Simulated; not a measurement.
## Cu(111) / 1 × (1 Rh(111), 1 Cu(111)) / Cu(111): do interface resistances add?

Aim: resistance against the number of bilayers, first Cu(111) / 1 × (1 Rh(111), 1 Cu(111)) / Cu(111).

Main program and level: unnamed code; plane-wave DFT, PBE, PAW files; ballistic transport by layer matching (Landauer), zero bias.

Most raw output is cut from this account.

## 1. Starting point

The cell holds 9 atoms: 8 Cu and 1 Rh. Its edges and angles: a = 2.556 Å, b = 2.556 Å, c = 19.127 Å, α = 90.0°, β = 90.0°, γ = 120.0°. It derives from Cu and Rh. Regions: lead, 8 atoms (8 Cu); films, 1 atom (1 Rh). The structure is stacked along c, and the current runs across the ab planes.

## 2. With 1 film

The film is laid into the lead at the lead's in-plane lattice, and the cell closes on the lead's own image. The mesh across the current, 32×32, is finer than the density's, because channels open and close sharply across the zone. Energies from -1 to 1 eV in steps of 0.036 eV cover the slope of the Fermi function at 300 K, so the program can form a conductance.

input.yaml

```yaml
crystal:
  lattice:
    - [2.5561627297, 0.0, 0.0]
    - [-1.2780813649, 2.2137018601, 0.0]
    - [0.0, 0.0, 19.127005172]
  atoms:
    - { symbol: Cu, position: [0.0, 0.0, 0.0545589367] }
    - { symbol: Cu, position: [0.3333333333, 0.6666666667, 0.1636768101] }
    - { symbol: Cu, position: [0.6666666667, 0.3333333333, 0.2727946835] }
    - { symbol: Cu, position: [0.0, 0.0, 0.3819125569] }
    - { symbol: Rh, position: [0.3333333333, 0.6666666667, 0.5] }
    - { symbol: Cu, position: [0.6666666667, 0.3333333333, 0.6180874431] }
    - { symbol: Cu, position: [0.0, 0.0, 0.7272053165] }
    - { symbol: Cu, position: [0.3333333333, 0.6666666667, 0.8363231899] }
    - { symbol: Cu, position: [0.6666666667, 0.3333333333, 0.9454410633] }
kpoints:
  mp_grid: { grid: [17, 17, 2] }
hamiltonian:
  xc: pbe
scf:
  occupations: { method: fermi_dirac, width: 0.1 }
output:
  transmission: { leads: [[0, 1]], kmesh: [32, 32], e_range: [-1.0, 1.0], de: 0.036 }
  write_potential: true
  write_density: true
  volumetric_format: npy
  elf: true
```

Started as:

```sh
$ dft run input.yaml --threads 4 --pin off --max-ram 8192MiB --backend cpu --events-out ev --progress --plain --runs-dir out
```

The job ended after 69 s (4 threads of Arm Neoverse V2, shared host; peak memory 0.87 GiB).

This step gave:

- free energy: -59404.1214 eV
- energy at zero smearing: -59404.0548 eV
- Fermi energy: 17.43 eV
- cell area: 5.659 Å²
- step of the lead's potential: 7.5 meV
- ballistic conductance of the lead: 1.08e15 S/m²
- estimated errors of the lead's conductance: 0, 2.9, 0.1 % (band edges, k-mesh, distance from neutral)
- lead conductance per cell: 0.7895 G₀
- conductance of the junction: 8.32e14 S/m²
- junction conductance per cell: 0.6078 G₀
- estimated errors of the junction's conductance: 0.1, 0, 4.3, 2, 1 % (energy step, band edges, k-mesh, leads' steps, distance from neutral)
- area resistance that the stack adds (contact term taken off, spin by spin): 0.2766 fΩ m²

Per spin. Transmission, zone mean against energy, zero at the Fermi level:

```
energy (eV)  transmission, zone mean
     -1.000                    0.451
     -0.892                    0.467
     -0.820                    0.481
     -0.712                    0.499
     -0.640                    0.495
     -0.532                    0.491
     -0.424                    0.541
     -0.352                    0.552
     -0.244                    0.574
     -0.136                    0.597
     -0.064                    0.602
      0.008                    0.606
      0.044                    0.637
      0.116                    0.653
      0.224                    0.644
      0.332                    0.624
      0.404                    0.590
      0.512                    0.600
      0.620                    0.609
      0.692                    0.606
      0.800                    0.578
      0.872                    0.565
      0.980                    0.561
```

Per spin. Open channels, zone mean, lead against energy, zero at the Fermi level:

energy (eV), open channels, zone mean, lead and a bar from the least value:
```
   -1.000      0.647 
   -0.964      0.671 ###
   -0.892      0.671 ###
   -0.856      0.677 ####
   -0.784      0.688 ######
   -0.748      0.712 #########
   -0.676      0.724 ###########
   -0.640      0.724 ###########
   -0.568      0.735 #############
   -0.532      0.735 #############
   -0.460      0.741 #############
   -0.424      0.741 #############
   -0.352      0.765 #################
   -0.316      0.782 ###################
   -0.244      0.794 #####################
   -0.208      0.782 ###################
   -0.136      0.782 ###################
   -0.100      0.782 ###################
   -0.028      0.788 ####################
    0.008      0.788 ####################
    0.080      0.800 ######################
    0.116      0.812 #######################
    0.188      0.835 ###########################
    0.224      0.835 ###########################
    0.296      0.823 #########################
    0.332      0.823 #########################
    0.404      0.823 #########################
    0.440      0.817 ########################
    0.512      0.817 ########################
    0.548      0.829 ##########################
    0.620      0.829 ##########################
    0.656      0.817 ########################
    0.728      0.858 ##############################
    0.764      0.847 ############################
    0.836      0.847 ############################
    0.872      0.847 ############################
    0.944      0.847 ############################
    0.980      0.841 ############################
```

Transmission over k1 and k2. At 0.0080 eV from the Fermi level.

Values, 12 rows by 16 columns, each cell a mean:
```
0.97 1.00 0.80 0.90 0.88 0.89 0.80 0.98 0.98 0.94 0.01 0.00 0.00 0.00 0.01 0.51
0.49 0.97 0.98 0.96 0.90 0.83 0.86 0.94 0.98 0.83 0.36 0.03 0.00 0.00 0.00 0.00
0.62 0.95 0.97 0.78 0.83 0.74 0.78 0.87 0.88 0.93 0.94 0.61 0.08 0.00 0.00 0.00
0.61 0.94 0.95 0.56 0.91 0.67 0.50 0.54 0.73 0.85 0.67 0.95 0.79 0.23 0.00 0.00
0.60 0.96 0.96 0.61 0.98 0.25 0.11 0.06 0.18 0.43 0.88 0.67 0.95 0.89 0.38 0.47
0.96 0.99 0.98 0.86 0.90 0.41 0.06 0.00 0.00 0.05 0.42 0.86 0.84 1.00 0.97 0.96
0.93 0.98 0.88 0.90 0.82 0.86 0.30 0.05 0.00 0.00 0.17 0.61 0.96 0.76 0.99 0.89
0.24 0.13 0.32 0.88 0.91 0.62 0.88 0.50 0.28 0.13 0.31 0.66 0.98 0.51 0.96 0.84
0.22 0.00 0.00 0.24 0.79 0.95 0.72 0.89 0.80 0.77 0.82 0.86 0.95 0.67 0.96 0.86
0.21 0.00 0.00 0.00 0.08 0.61 0.95 0.90 0.90 0.80 0.62 0.67 0.83 0.90 0.98 0.88
0.35 0.00 0.00 0.00 0.00 0.02 0.43 0.98 0.98 0.98 0.96 0.95 0.96 0.99 0.97 0.83
0.92 0.54 0.09 0.16 0.16 0.15 0.50 0.93 0.97 0.83 0.63 0.69 0.69 0.70 0.68 0.97
```
Columns: k1 (b1) from -0.5 to 0.469; rows upwards: k2 (b2) from -0.5 to 0.469.

Open channels over k1 and k2. At 0.0080 eV from the Fermi level.

Ten even steps from '_' (0.00) to '@' (1.00), each cell a mean:
```
@@@@@@@@@@@@@@@@@@@@@@@@@@@@@@@@@@@@@@@@**________________****@@
@@@@@@@@@@@@@@@@@@@@@@@@@@@@@@@@@@@@@@@@**____________________@@
@@@@@@@@@@@@@@@@@@@@@@@@@@@@@@@@@@@@@@@@@@::____________________
@@@@@@@@@@@@@@@@@@@@@@@@@@@@@@@@@@@@@@@@@@@@++__________________
@@@@@@@@@@@@@@@@@@@@@@@@@@@@@@@@@@@@@@@@@@@@@@%%..______________
@@@@@@@@@@@@@@@@@@@@@@@@@@@@@@@@@@@@@@@@@@@@@@@@@@==____________
@@@@@@@@@@@@@@@@@@@@@@@@@@@@@@@@@@@@@@@@@@@@@@@@@@@@%%..________
@@@@@@@@@@@@@@@@@@@@@@@@@@@@@@@@@@@@@@@@@@@@@@@@@@@@@@@@====__==
@@@@@@@@@@@@@@@@@@@@@@@@@@::::::::@@@@@@@@@@@@@@@@@@@@@@@@@@##@@
@@@@@@@@@@@@@@@@@@@@@@@@@@__________**@@@@@@@@@@@@@@@@@@@@@@@@@@
@@@@@@@@@@@@@@@@@@@@@@@@@@____________--@@@@@@@@@@@@@@@@@@@@@@@@
@@@@@@@@@@@@@@@@@@@@@@@@@@@@--__________@@@@@@@@@@@@@@@@@@@@@@@@
@@@@@@@@@@@@@@@@@@@@@@@@@@@@@@**________@@@@@@@@@@@@@@@@@@@@@@@@
@@##__####@@@@@@@@@@@@@@@@@@@@@@@@@@@@@@@@@@@@@@@@@@@@@@@@@@@@@@
@@________==@@@@@@@@@@@@@@@@@@@@@@@@@@@@@@@@@@@@@@@@@@@@@@@@@@@@
@@__________..%%@@@@@@@@@@@@@@@@@@@@@@@@@@@@@@@@@@@@@@@@@@@@@@@@
@@______________==@@@@@@@@@@@@@@@@@@@@@@@@@@@@@@@@@@@@@@@@@@@@@@
@@________________..%%@@@@@@@@@@@@@@@@@@@@@@@@@@@@@@@@@@@@@@@@@@
@@____________________++@@@@@@@@@@@@@@@@@@@@@@@@@@@@@@@@@@@@@@@@
@@##____________________@@@@@@@@@@@@@@@@@@@@@@@@@@@@@@@@@@@@@@@@
@@@@----________________--@@@@@@@@@@@@@@@@@@@@@@@@@@@@@@@@@@@@@@
@@@@@@@@****************@@@@@@@@@@@@@@@@@@@@@@@@@@@@@@@@@@@@@@@@
```
Columns: k1 (b1) from -0.5 to 0.469; rows upwards: k2 (b2) from -0.5 to 0.469.

ELF in the ca plane at fractional y = 0.667, with atoms of Cu and Rh within 0.2 Å of it. It is the smooth field of the valence electrons, not physical close to the nuclei.

Values, 5 rows by 16 columns, each cell a mean:
```
0.18 0.19 0.21 0.23 0.18 0.19 0.19 0.18 0.24 0.25 0.20 0.19 0.19 0.19 0.20 0.21
0.17 0.20 0.19 0.20 0.18 0.19 0.19 0.18 0.27 0.37 0.21 0.18 0.20 0.17 0.20 0.19
0.22 0.23 0.40 0.27 0.24 0.22 0.22 0.24 0.42 0.70 0.27 0.22 0.23 0.22 0.23 0.43
0.24 0.24 0.48 0.30 0.26 0.23 0.23 0.25 0.45 0.73 0.29 0.24 0.24 0.24 0.23 0.53
0.18 0.20 0.21 0.20 0.19 0.19 0.19 0.19 0.31 0.48 0.23 0.17 0.21 0.18 0.20 0.21
```
Columns run along c (16.0 Å, from fractional 0.02 to 0.86 of the cell), rows up along a (2.6 Å). Atoms in or near the plane, at fractional coordinates: Cu at (0.16, 0.33), Rh at (0.50, 0.33), Cu at (0.84, 0.33).

Valence density in the ca plane at fractional y = 0.667, with atoms of Cu and Rh within 0.2 Å of it. It is the smooth field of the valence electrons, not physical close to the nuclei.

Ten steps, logarithmic in the rise over the least value, from '0' (0 e/Å³) to '9' (43 e/Å³), each cell a mean:
```
12210000000022200122100011100012210023200000
12210000000023200122100011100012210022200000
01100012210011100011100123210011100011100022
00000146630000000000000256531000000000000257
00000269841000000000001467641000000000000489
00000269951000000000001467641000000000000489
00000146630000000000000256531000000000000257
01100012210011100011100133310001100011100122
```
Columns run along c (16.0 Å, from fractional 0.02 to 0.86 of the cell), rows up along a (2.6 Å). Atoms in or near the plane, at fractional coordinates: Cu at (0.16, 0.33), Rh at (0.50, 0.33), Cu at (0.84, 0.33).

Electrostatic potential energy in the ca plane at fractional y = 0.667, with atoms of Cu and Rh within 0.2 Å of it. With pseudopotentials it is smooth inside the atoms' cores, unlike the true potential.

Values in eV, 5 rows by 16 columns, each cell a mean:
```
  0  12  17  18   5   8   7   5  17  14  17  -1  14  -1  14  16
  8  15   6  12  10  12  12  11  11  -5  16   6  16   8  16   5
 18  17 -23  -8  17  18  18  18  -9 -38  12  17  19  17  16 -27
 18  17 -27 -11  18  19  19  18 -12 -39  11  18  19  18  15 -30
 11  16  -3   7  14  15  14  13   5 -18  16  12  18  11  16  -5
```
Columns run along c (16.0 Å, from fractional 0.02 to 0.86 of the cell; values clipped at the 3rd and 97th percentile), rows up along a (2.6 Å). Atoms in or near the plane, at fractional coordinates: Cu at (0.16, 0.33), Rh at (0.50, 0.33), Cu at (0.84, 0.33).

The lead's potential steps by 7.5 meV from period to period, small in itself. The program estimates the junction's conductance to 4.3 % from the k-mesh, 1 % from the leads' distance from neutral and 2 % from their steps.

By hand: 1/G − 1/G_lead = 1/0.8322 − 1/1.081 = 0.277 fΩ m² with G in 10¹⁵ S/m².

## 3. With 2 films, bilayers 2

The stack now holds 2 films; the k-mesh follows the cell, and the energies span -0.27 to 0.27 eV.

System of this step: Cu(111) / 2 × (1 Rh(111), 1 Cu(111)) / Cu(111). The cell holds 11 atoms: 9 Cu and 2 Rh. Its edges and angles: a = 2.556 Å, b = 2.556 Å, c = 23.690 Å, α = 86.9°, β = 93.1°, γ = 120.0°. It derives from Cu and Rh. Regions: lead, 8 atoms (8 Cu); films, 3 atoms (2 Rh and 1 Cu). The structure is stacked along c, and the current runs across the ab planes.

input.yaml

```yaml
crystal:
  lattice:
    - [2.5561627297, 0.0, 0.0]
    - [-1.2780813649, 2.2137018601, 0.0]
    - [-1.2780813649, 0.73790062, 23.6443234402]
  atoms:
    - { symbol: Cu, position: [0.0147117632, 0.9852882368, 0.0441352897] }
    - { symbol: Cu, position: [0.377468623, 0.622531377, 0.1324058691] }
    - { symbol: Cu, position: [0.7402254828, 0.2597745172, 0.2206764484] }
    - { symbol: Cu, position: [0.1029823426, 0.8970176574, 0.3089470278] }
    - { symbol: Rh, position: [0.468157838, 0.531842162, 0.4044735139] }
    - { symbol: Cu, position: [0.8333333333, 0.1666666667, 0.5] }
    - { symbol: Rh, position: [0.1985088287, 0.8014911713, 0.5955264861] }
    - { symbol: Cu, position: [0.5636843241, 0.4363156759, 0.6910529722] }
    - { symbol: Cu, position: [0.9264411839, 0.0735588161, 0.7793235516] }
    - { symbol: Cu, position: [0.2891980436, 0.7108019564, 0.8675941309] }
    - { symbol: Cu, position: [0.6519549034, 0.3480450966, 0.9558647103] }
kpoints:
  mp_grid: { grid: [17, 17, 2] }
hamiltonian:
  xc: pbe
scf:
  occupations: { method: fermi_dirac, width: 0.1 }
output:
  transmission:
    leads: [[0, 1]]
    kmesh: [32, 32]
    e_range: [-0.27, 0.27]
    de: 0.036
  write_potential: true
  write_density: true
  volumetric_format: npy
```

It took 1.9 min on 4 threads; peak memory 1.9 GiB; 7.3 min of CPU time.

This step gave:

| Item | Value |
| --- | --- |
| free energy | -72431.9517 eV |
| energy at zero smearing | -72431.8482 eV |
| Fermi energy | 17.83 eV |
| step of the lead's potential | 9.8 meV |
| conductance of the junction | 7.38e14 S/m² |
| junction conductance per cell | 0.5391 G₀ |
| estimated errors of the junction's conductance | 0.3, 0, 4, 4.6, 1.3 % (energy step, band edges, k-mesh, leads' steps, distance from neutral) |
| area resistance that the stack adds (contact term taken off, spin by spin) | 0.4296 fΩ m² |

Per spin. Transmission, zone mean against energy, zero at the Fermi level:

```
energy (eV)  transmission, zone mean
     -0.270                    0.470
     -0.234                    0.492
     -0.198                    0.495
     -0.162                    0.514
     -0.126                    0.521
     -0.090                    0.507
     -0.054                    0.514
     -0.018                    0.533
      0.018                    0.554
      0.054                    0.547
      0.090                    0.562
      0.126                    0.537
      0.162                    0.529
      0.198                    0.520
      0.234                    0.513
      0.270                    0.506
```

The conductance of the junction is 7.4e14 S/m², 11 % under the 8.3e14 S/m² of the last finished run.

## 4. With 4 films, k-mesh 17×17×1, bilayers 4

The stack now holds 4 films; the k-mesh follows the cell, and the energies span -0.27 to 0.27 eV.

System of this step: Cu(111) / 4 × (1 Rh(111), 1 Cu(111)) / Cu(111). The cell holds 15 atoms: 11 Cu and 4 Rh. Cell: a = 2.556 Å, b = 2.556 Å, c = 32.679 Å, α = 90.0°, β = 90.0°, γ = 120.0°. It derives from Cu and Rh. Regions: lead, 8 atoms (8 Cu); films, 7 atoms (4 Rh and 3 Cu). The structure is stacked along c, and the current runs across the ab planes.

input.yaml

```yaml
crystal:
  lattice:
    - [2.5561627297, 0.0, 0.0]
    - [-1.2780813649, 2.2137018601, 0.0]
    - [0.0, 0.0, 32.6789599766]
  atoms:
    - { symbol: Cu, position: [0.0, 0.0, 0.0319333622] }
    - { symbol: Cu, position: [0.3333333333, 0.6666666667, 0.0958000865] }
    - { symbol: Cu, position: [0.6666666667, 0.3333333333, 0.1596668109] }
    - { symbol: Cu, position: [0.0, 0.0, 0.2235335353] }
    - { symbol: Rh, position: [0.3333333333, 0.6666666667, 0.2926501514] }
    - { symbol: Cu, position: [0.6666666667, 0.3333333333, 0.3617667676] }
    - { symbol: Rh, position: [0.0, 0.0, 0.4308833838] }
    - { symbol: Cu, position: [0.3333333333, 0.6666666667, 0.5] }
    - { symbol: Rh, position: [0.6666666667, 0.3333333333, 0.5691166162] }
    - { symbol: Cu, position: [0.0, 0.0, 0.6382332324] }
    - { symbol: Rh, position: [0.3333333333, 0.6666666667, 0.7073498486] }
    - { symbol: Cu, position: [0.6666666667, 0.3333333333, 0.7764664647] }
    - { symbol: Cu, position: [0.0, 0.0, 0.8403331891] }
    - { symbol: Cu, position: [0.3333333333, 0.6666666667, 0.9041999135] }
    - { symbol: Cu, position: [0.6666666667, 0.3333333333, 0.9680666378] }
kpoints:
  mp_grid: { grid: [17, 17, 1] }
hamiltonian:
  xc: pbe
scf:
  occupations: { method: fermi_dirac, width: 0.1 }
output:
  transmission:
    leads: [[0, 1]]
    kmesh: [32, 32]
    e_range: [-0.27, 0.27]
    de: 0.036
  write_potential: true
  write_density: true
  volumetric_format: npy
```

Run time: 54 s. Hardware: 4 threads; peak memory 1.4 GiB; 3.4 min of CPU time.

This step gave:

```
free energy                                                                : -98487.5985 eV
energy at zero smearing                                                    : -98487.4126 eV
Fermi energy                                                               : 18.30 eV
step of the lead's potential                                               : 10.4 meV
lead conductance per cell                                                  : 0.7892 G₀
conductance of the junction                                                : 6.26e14 S/m²
junction conductance per cell                                              : 0.4569 G₀
estimated errors of the junction's conductance                             : 0, 0, 2.9, 9.3, 0.9 % (energy step, band edges, k-mesh, leads' steps, distance from neutral)
area resistance that the stack adds (contact term taken off, spin by spin) : 0.6730 fΩ m²
```

Per spin. Transmission, zone mean against energy, zero at the Fermi level:

```
energy (eV)  transmission, zone mean
     -0.270                    0.458
     -0.234                    0.484
     -0.198                    0.525
     -0.162                    0.538
     -0.126                    0.518
     -0.090                    0.469
     -0.054                    0.464
     -0.018                    0.482
      0.018                    0.455
      0.054                    0.438
      0.090                    0.429
      0.126                    0.417
      0.162                    0.423
      0.198                    0.442
      0.234                    0.443
      0.270                    0.438
```

The conductance of the junction is 6.3e14 S/m², 15 % under the 7.4e14 S/m² of the last finished run.

(Continued in part 2 of 2.)

[Logs are printed without paths, hosts, clocks, repeated set-up lines and the standing remarks that a program may print on its own settings, such as how far it seeks lower states.]

[Hosts, paths, dates, database ids (printed as entryN), source tags and the programs' standing remarks are cut or masked in the printed files.]
